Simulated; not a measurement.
**InSe monolayer under uniaxial strain along the armchair direction, normal to a, with the width clamped**

Wanted: the shifts of the zone-centre modes of InSe monolayer with strain.

Main program and level: unnamed code; DFT PBEsol, scalar-relativistic, plane waves, PAW; PAW set soft_1.

Report form: the programs' logs are mostly left out.

## (1) The starting structure

The cell holds 4 atoms: 2 In and 2 Se. Its edges and angles: a = 4.130 Å, b = 4.130 Å, c = 34.100 Å, α = 90.0°, β = 90.0°, γ = 120.0°. Vacuum lies along c. The height across the vacuum is the one that the program set for its solve, not the one typed.

## (2) Relaxation

The cell and atoms are relaxed, since residual forces and stress would shift the frequencies. The program lengthens the typed cell of 22.0 Å along the normal to 34.1 Å, as its cut-off of the electrostatics needs, and moves no atom.

input.yaml

```yaml
crystal:
  lattice:
    - [4.13, 0.0, 0.0]
    - [-2.065, 3.57668, 0.0]
    - [0.0, 0.0, 22.0]
  atoms:
    - { symbol: In, position: [0.333333, 0.666667, 0.563636] }
    - { symbol: In, position: [0.333333, 0.666667, 0.436364] }
    - { symbol: Se, position: [0.666667, 0.333333, 0.617045] }
    - { symbol: Se, position: [0.666667, 0.333333, 0.382955] }
  periodic: [true, true, false]
kpoints:
  mp_grid: { grid: [9, 9, 1] }
hamiltonian:
  xc: pbesol
  pseudopotentials: { kind: paw, paw: { folder: soft_1 }, xc_functional: pbe }
scf:
  occupations: { method: gaussian, width: 0.02 }
output:
  forces: true
  stress: true
  eigenvalues: true
  write_density: true
  write_potential: true
  elf: true
  volumetric_format: npy
relax:
  adjacent_minimum: "off"
  f_tol: 0.005
  max_steps: 80
  cell: { stress_2d_tol: 0.02 }
```

Started as:

```bash
$ dft run input.yaml --threads 4 --pin off --max-ram 16384MiB --backend cpu --events-out ev --progress --plain --runs-dir out
```

Elapsed: 42 s, on 4 threads of Arm Neoverse V1, shared host; peak memory 0.93 GiB; 2.6 min of CPU time.

Relaxation path:

| step | energy less that of the first step (eV) | largest force component (eV/Å) | volume (Å³) |
| --- | --- | --- | --- |
| 1 | 0.0000 | 0.2652 | 503.71 |
| 2 | -0.0354 | 0.6371 | 479.53 |
| 3 | -0.0661 | 0.0879 | 478.23 |
| 4 | -0.0705 | 0.0119 | 471.49 |
| 5 | -0.0705 | 0.0009 | 471.63 |
| 6* | -0.0698 | 0.0010 | 471.63 |

Relaxation steps marked * repeat the geometry before them on a plane-wave basis chosen anew for their cell, so energy and pressure can jump there.

The run keeps the 12 symmetry operations that it works with, so distortions that break them were not tested.

| cell as run | before | after | change |
| --- | --- | --- | --- |
| a (Å) | 4.130 | 3.996 | -3.2 % |
| b (Å) | 4.130 | 3.996 | -3.2 % |

The atoms that moved most (Å, along periodic axes as changes of fractional coordinates times the final cell, across vacuum about the mean position):

| atom | dx | dy | dz | length |
| --- | --- | --- | --- | --- |
| Se4 | 0.000 | 0.000 | -0.094 | 0.094 |
| Se3 | 0.000 | 0.000 | 0.094 | 0.094 |
| In2 | 0.000 | 0.000 | 0.013 | 0.013 |
| In1 | 0.000 | 0.000 | -0.013 | 0.013 |

Final coordinates:

```xyz
4
Lattice="3.9963 0.0000 0.0000 -1.9981 3.4609 0.0000 0.0000 0.0000 34.1000" Properties=species:S:1:pos:R:3
In    0.0000    2.3073   12.3866
In    0.0000    2.3073    9.6134
Se    1.9981    1.1536   13.6694
Se    1.9981    1.1536    8.3306
```

Numbers from this step:

* gap on the k-mesh: 1.647 eV
* area per atom: 3.458 Å²

Valence density in the ac plane at fractional y = 0.333, with atoms of Se within 0.2 Å of it. It is the smooth field of the valence electrons, not physical close to the nuclei.

Ten steps, logarithmic in the rise over the least value, from '_' (0 e/Å³) to '@' (19 e/Å³), each cell a mean:
```
____________________________
____________________________
____________________________
____________________________
____________________________
____________________________
____________________________
____________________________
____________________________
____________________________
____________________________
____________________________
____________________________
____________..::::----::..__
..........::::==##@@@@**--::
............................
__......____________________
............::--++##**==::::
__________..::==##@@%%++::..
____________________________
____________________________
____________________________
____________________________
____________________________
```
Columns run along a (4.0 Å), rows up along c (34.1 Å). Atoms in or near the plane, at fractional coordinates: Se at (0.67, 0.40), Se at (0.67, 0.24).

ELF in the ac plane at fractional y = 0.333, with atoms of Se within 0.2 Å of it. It is the smooth field of the valence electrons, not physical close to the nuclei.

Ten even steps from '0' (0.00) to '9' (0.80), each cell a mean:
```
00000000000000
00000000000000
00000000000000
00000000000000
00000000000000
00000000000000
00000000000000
00000000000000
00000000000000
00000000000000
00000000000000
00000000000000
00000012222210
31002689999987
52124798645898
33333333333333
34443211111112
42223578766786
52014799878998
00000235565542
00000000000000
00000000000000
00000000000000
00000000000000
```
Columns run along a (4.0 Å), rows up along c (34.1 Å). Atoms in or near the plane, at fractional coordinates: Se at (0.67, 0.40), Se at (0.67, 0.24).

Electrostatic potential energy in the ac plane at fractional y = 0.333, with atoms of Se within 0.2 Å of it. With pseudopotentials it is smooth inside the atoms' cores, unlike the true potential.

Ten even steps from '0' (-15 eV) to '9' (0 eV), each cell a mean:
```
99999999999999
99999999999999
99999999999999
99999999999999
99999999999999
99999999999999
99999999999999
99999999999999
99999999999999
99999999999999
99999999999999
99999999999999
99999999999999
99999875444568
67676510254004
65445778777877
76667788898888
65455542343235
89998742344236
99999999999999
99999999999999
99999999999999
99999999999999
99999999999999
```
Columns run along a (4.0 Å; values clipped at the 3rd and 97th percentile), rows up along c (34.1 Å). Atoms in or near the plane, at fractional coordinates: Se at (0.67, 0.40), Se at (0.67, 0.24).

## (3) Tight relaxation

Phonons need small forces and stress, so the relaxation is finished with tight tolerances on 9×9×1 k points.

input.yaml, the sections that differ from step 2:

```yaml
crystal:
  lattice:
    - [3.9962906255, 0.0, 0.0]
    - [-1.9981453128, 3.4608892026, 0.0]
    - [0.0, 0.0, 34.09996]
  atoms:
    - { symbol: In, position: [0.3333333333, 0.6666666667, 0.3632434002] }
    - { symbol: In, position: [0.3333333333, 0.6666666667, 0.2819186469] }
    - { symbol: Se, position: [0.6666666667, 0.3333333333, 0.4008638903] }
    - { symbol: Se, position: [0.6666666667, 0.3333333333, 0.2442981568] }
  periodic: [true, true, false]
scf:
  occupations: { method: fixed }
relax:
  adjacent_minimum: "off"
  f_tol: 0.001
  max_steps: 60
  cell: { stress_2d_tol: 0.002 }
# kpoints, hamiltonian, output: as in step 2
```

The job ended after 27 s (4 threads; peak memory 0.81 GiB).

Little changed from the start: no atom moved by 0.005 Å and no cell edge by 0.1 %.

Numbers from this step:

```yaml
gap_on_the_k_mesh: 1.648 eV
area_per_atom: 3.457 Å²
```

Electrostatic potential energy in the ac plane at fractional y = 0.333, with atoms of Se within 0.2 Å of it. With pseudopotentials it is smooth inside the atoms' cores, unlike the true potential.

Values in eV, 24 rows by 14 columns, each cell a mean:
```
  0   0   0   0   0   0   0   0   0   0   0   0   0   0
  0   0   0   0   0   0   0   0   0   0   0   0   0   0
  0   0   0   0   0   0   0   0   0   0   0   0   0   0
  0   0   0   0   0   0   0   0   0   0   0   0   0   0
  0   0   0   0   0   0   0   0   0   0   0   0   0   0
  0   0   0   0   0   0   0   0   0   0   0   0   0   0
  0   0   0   0   0   0   0   0   0   0   0   0   0   0
  0   0   0   0   0   0   0   0   0   0   0   0   0   0
  0   0   0   0   0   0   0   0   0   0   0   0   0   0
  0   0   0   0   0   0   0   0   0   0   0   0   0   0
  0   0   0   0   0   0   0   0   0   0   0   0   0   0
  0   0   0   0   0   0   0   0   0   0   0   0   0   0
  0   0   0   0   0   0   0   0   0   0   0   0   0   0
 -1  -1  -1  -1  -1  -2  -3  -6  -8  -8  -8  -7  -4  -2
 -5  -4  -5  -4  -4  -6 -12 -15 -11  -7  -8 -14 -14  -8
 -5  -7  -8  -8  -6  -4  -3  -3  -3  -3  -3  -3  -3  -4
 -4  -5  -5  -5  -4  -3  -2  -2  -2  -1  -1  -2  -2  -3
 -6  -7  -8  -7  -6  -6  -8 -11 -10  -9  -9 -11  -9  -7
 -2  -1  -1  -1  -2  -4  -8 -12 -10  -8  -8 -12 -10  -6
  0   0   0   0   0   0   0   0   0  -1   0   0   0   0
  0   0   0   0   0   0   0   0   0   0   0   0   0   0
  0   0   0   0   0   0   0   0   0   0   0   0   0   0
  0   0   0   0   0   0   0   0   0   0   0   0   0   0
  0   0   0   0   0   0   0   0   0   0   0   0   0   0
```
Columns run along a (4.0 Å; values clipped at the 3rd and 97th percentile), rows up along c (34.1 Å). Atoms in or near the plane, at fractional coordinates: Se at (0.67, 0.40), Se at (0.67, 0.24).

ELF in the ac plane at fractional y = 0.333, with atoms of Se within 0.2 Å of it. It is the smooth field of the valence electrons, not physical close to the nuclei.

Ten even steps from '_' (0.00) to '@' (0.80), each cell a mean:
```
____________________________
____________________________
____________________________
____________________________
____________________________
____________________________
____________________________
____________________________
____________________________
____________________________
____________________________
____________________________
____________..::::::::::..__
--..____::**%%@@@@@@@@@@%%##
++::..::==##@@%%**==++%%@@%%
----------------------------
--======--::..............::
==::::::--++##%%##****##%%**
++::__..==##@@@@%%##%%@@@@%%
__________::--++++**++++==::
____________________________
____________________________
____________________________
____________________________
```
Columns run along a (4.0 Å), rows up along c (34.1 Å). Atoms in or near the plane, at fractional coordinates: Se at (0.67, 0.40), Se at (0.67, 0.24).

Valence density in the ac plane at fractional y = 0.333, with atoms of Se within 0.2 Å of it. It is the smooth field of the valence electrons, not physical close to the nuclei.

Ten steps, logarithmic in the rise over the least value, from '0' (0 e/Å³) to '9' (19 e/Å³), each cell a mean:
```
00000000000000
00000000000000
00000000000000
00000000000000
00000000000000
00000000000000
00000000000000
00000000000000
00000000000000
00000000000000
00000000000000
00000000000000
00000000000000
00000012233210
11111224799632
11111111111111
01110000000000
11111123576422
00000124798521
00000000000000
00000000000000
00000000000000
00000000000000
00000000000000
```
Columns run along a (4.0 Å), rows up along c (34.1 Å). Atoms in or near the plane, at fractional coordinates: Se at (0.67, 0.40), Se at (0.67, 0.24).

The largest force component left is 0.17 meV/Å, within the tolerances set.

## (4) Zone-centre response at rest

The force constants come from the linear response of the density to a displacement.

The modes at rest are the reference of the series.

input.yaml, the sections that differ from step 3:

```yaml
crystal:
  lattice:
    - [3.9960860633, 0.0, 0.0]
    - [-1.9980430317, 3.4607120465, 0.0]
    - [0.0, 0.0, 34.09996]
  atoms:
    - { symbol: In, position: [0.3333333333, 0.6666666667, 0.3632454349] }
    - { symbol: In, position: [0.3333333333, 0.6666666667, 0.2819166122] }
    - { symbol: Se, position: [0.6666666667, 0.3333333333, 0.4008740466] }
    - { symbol: Se, position: [0.6666666667, 0.3333333333, 0.2442880005] }
  periodic: [true, true, false]
output:
  eigenvalues: true
phonons:
  method: dfpt
# kpoints, hamiltonian, scf: as in step 3
# relax: removed
```

Wall time 2.1 min (4 threads); peak memory 1.9 GiB; 7.8 min of CPU time.

This step gave:

* sum-rule residual before enforcement: 8.27e-5 eV/Å²
* point group: -6m2
* highest optical mode at the zone centre (no LO-TO term): 226.4 cm⁻¹
* lowest optical zone-centre mode: 36.28 cm⁻¹

Without the LO-TO term. Patterns of degenerate modes are one choice out of their space. The modes at Γ (shares of kinetic energy by element, %):

| mode | frequency (cm⁻¹) | symmetry | In % | Se % |
| --- | --- | --- | --- | --- |
| 1 | 0.0 | acoustic | 59 | 41 |
| 2 | 0.0 | acoustic | 59 | 41 |
| 3 | 0.0 | acoustic | 59 | 41 |
| 4 | 36.3 | E'' | 62 | 38 |
| 5 | 36.3 | E'' | 62 | 38 |
| 6 | 105.9 | A1' | 30 | 70 |
| 7 | 169.6 | E'' | 38 | 62 |
| 8 | 169.6 | E'' | 38 | 62 |
| 9 | 173.6 | E' | 41 | 59 |
| 10 | 173.6 | E' | 41 | 59 |
| 11 | 198.9 | A2'' | 41 | 59 |
| 12 | 226.4 | A1' | 70 | 30 |

Displacements in mode 4 (36.3 cm⁻¹), the largest set to 1:
```
In1  0.00  1.00  0.00
In2  0.00 -1.00  0.00
Se3  0.00  0.95  0.00
Se4  0.00 -0.95  0.00
```

Displacements in mode 9 (173.6 cm⁻¹), the largest set to 1:
```
In1 -0.07 -0.69  0.00
In2 -0.07 -0.69  0.00
Se3  0.11  1.00  0.00
Se4  0.11  1.00  0.00
```

Before it was imposed, the acoustic sum rule was missed by 8.3e-5 eV/Å². Small misses are needed for a sound result but don't prove that mesh and cutoff are converged. The lowest optical mode is real, 36.3 cm⁻¹.

## (5) Relaxation of a member: uniaxial strain of +5 % along the armchair direction, normal to a, with the width clamped

The cell takes a uniaxial strain of +5 % along the armchair direction, normal to a, with the width clamped. The cell is held, and the atoms relax in it.

input.yaml, the sections that differ from step 4:

```yaml
crystal:
  lattice:
    - [3.9960860633, 0.0, 0.0]
    - [-1.9980430317, 3.633747649, 0.0]
    - [0.0, 0.0, 34.09996]
  atoms:
    - { symbol: In, position: [0.335501653, 0.6710033059, 0.3633180592] }
    - { symbol: In, position: [0.335501653, 0.6710033059, 0.2818439879] }
    - { symbol: Se, position: [0.664498347, 0.3289966941, 0.3996195003] }
    - { symbol: Se, position: [0.664498347, 0.3289966941, 0.2455425468] }
  periodic: [true, true, false]
output:
  forces: true
  stress: true
  eigenvalues: true
relax:
  adjacent_minimum: "off"
  f_tol: 0.001
  max_steps: 60
# kpoints, hamiltonian, scf: as in step 4
# phonons: removed
```

Wall time 46 s (4 threads); peak memory 0.97 GiB.

Relaxation path:

| step | energy less that of the first step (eV) | largest force component (eV/Å) |
| --- | --- | --- |
| 1 | 0.0000 | 0.0694 |
| 2 | 0.0010 | 0.1113 |
| 3 | -0.0010 | 0.0043 |
| 4 | -0.0010 | 0.0004 |

Relaxation step 2 was tried and not accepted.

Forces are held to the 4 operations that the run works with; a distortion that breaks them can't arise in this run.

The atoms that moved most (Å):

| atom | dx | dy | dz | length |
| --- | --- | --- | --- | --- |
| Se3 | 0.000 | -0.003 | -0.011 | 0.011 |
| Se4 | 0.000 | -0.003 | 0.011 | 0.011 |

Final coordinates:

```xyz
4
Lattice="3.9961 0.0000 0.0000 -1.9980 3.6337 0.0000 0.0000 0.0000 34.1000" Properties=species:S:1:pos:R:3
In    0.0000    2.4415   12.3898
In    0.0000    2.4415    9.6102
Se    1.9980    1.1923   13.6161
Se    1.9980    1.1923    8.3839
```

Numbers from this step:

```
gap on the k-mesh : 1.186 eV
area per atom     : 3.63 Å²
```

The largest force component left is 0.45 meV/Å.

## (6) Modes of this member: uniaxial strain of +5 % along the armchair direction, normal to a, with the width clamped

The zone-centre modes follow for uniaxial strain of +5 % along the armchair direction, normal to a, with the width clamped.

input.yaml, the sections that differ from step 5:

```yaml
crystal:
  lattice:
    - [3.9960860633, 0.0, 0.0]
    - [-1.9980430317, 3.633747649, 0.0]
    - [0.0, 0.0, 34.09996]
  atoms:
    - { symbol: In, position: [0.3359459547, 0.6718919095, 0.3633363464] }
    - { symbol: In, position: [0.3359459547, 0.6718919095, 0.2818257007] }
    - { symbol: Se, position: [0.6640540453, 0.3281080905, 0.3992983161] }
    - { symbol: Se, position: [0.6640540453, 0.3281080905, 0.245863731] }
  periodic: [true, true, false]
output:
  eigenvalues: true
phonons:
  method: dfpt
# kpoints, hamiltonian, scf: as in step 5
# relax: removed
```

Elapsed: 3 min, on 4 threads; peak memory 2 GiB.

Numbers from this step:

* sum-rule residual before enforcement: 1.10e-4 eV/Å²
* point group: mm2
* highest optical mode at the zone centre (no LO-TO term): 216.7 cm⁻¹
* lowest optical zone-centre mode: 35.52 cm⁻¹

Without the LO-TO term. Patterns of degenerate modes are one choice out of their space. Modes at Γ, with each element's share of the kinetic energy:

| mode | frequency (cm⁻¹) | symmetry | In % | Se % |
| --- | --- | --- | --- | --- |
| 1 | 0.0 | acoustic | 59 | 41 |
| 2 | 0.0 | acoustic | 59 | 41 |
| 3 | 0.0 | acoustic | 59 | 41 |
| 4 | 35.5 | A2 | 62 | 38 |
| 5 | 36.8 | B1 | 63 | 37 |
| 6 | 103.1 | A1 | 28 | 72 |
| 7 | 161.0 | B1 | 38 | 62 |
| 8 | 165.1 | A2 | 38 | 62 |
| 9 | 166.0 | A1 | 41 | 59 |
| 10 | 168.9 | B2 | 41 | 59 |
| 11 | 187.8 | B1 | 41 | 59 |
| 12 | 216.7 | A1 | 72 | 28 |

The lowest optical mode is real, 35.5 cm⁻¹, and the highest lies at 216.7 cm⁻¹.

For the highest optical mode at the zone centre (no LO-TO term), step 4 gave 226 cm⁻¹; this run, with strain 5 %, gives 217 cm⁻¹ (-4 %).

## (7) A member of the series: uniaxial strain of -3 % along the armchair direction, normal to a, with the width clamped

The cell takes a uniaxial strain of -3 % along the armchair direction, normal to a, with the width clamped. The cell is held, and the atoms relax in it.

input.yaml, the sections that differ from step 6:

```yaml
crystal:
  lattice:
    - [3.9960860633, 0.0, 0.0]
    - [-1.9980430317, 3.3568906851, 0.0]
    - [0.0, 0.0, 34.09996]
  atoms:
    - { symbol: In, position: [0.3320112365, 0.664022473, 0.3632103487] }
    - { symbol: In, position: [0.3320112365, 0.664022473, 0.2819516984] }
    - { symbol: Se, position: [0.6679887635, 0.335977527, 0.4014852511] }
    - { symbol: Se, position: [0.6679887635, 0.335977527, 0.243676796] }
  periodic: [true, true, false]
output:
  forces: true
  stress: true
  eigenvalues: true
relax:
  adjacent_minimum: "off"
  f_tol: 0.001
  max_steps: 60
# kpoints, hamiltonian, scf: as in step 6
# phonons: removed
```

Wall time 50 s (4 threads); peak memory 0.93 GiB.

[end of part 1 of 2]

[Logs are printed without paths, hosts, clocks, repeated set-up lines and the standing remarks that a program may print on its own settings, such as how far it seeks lower states.]

[Hosts, paths, dates, database ids (printed as entryN), source tags and the programs' standing remarks are cut or masked in the printed files.]
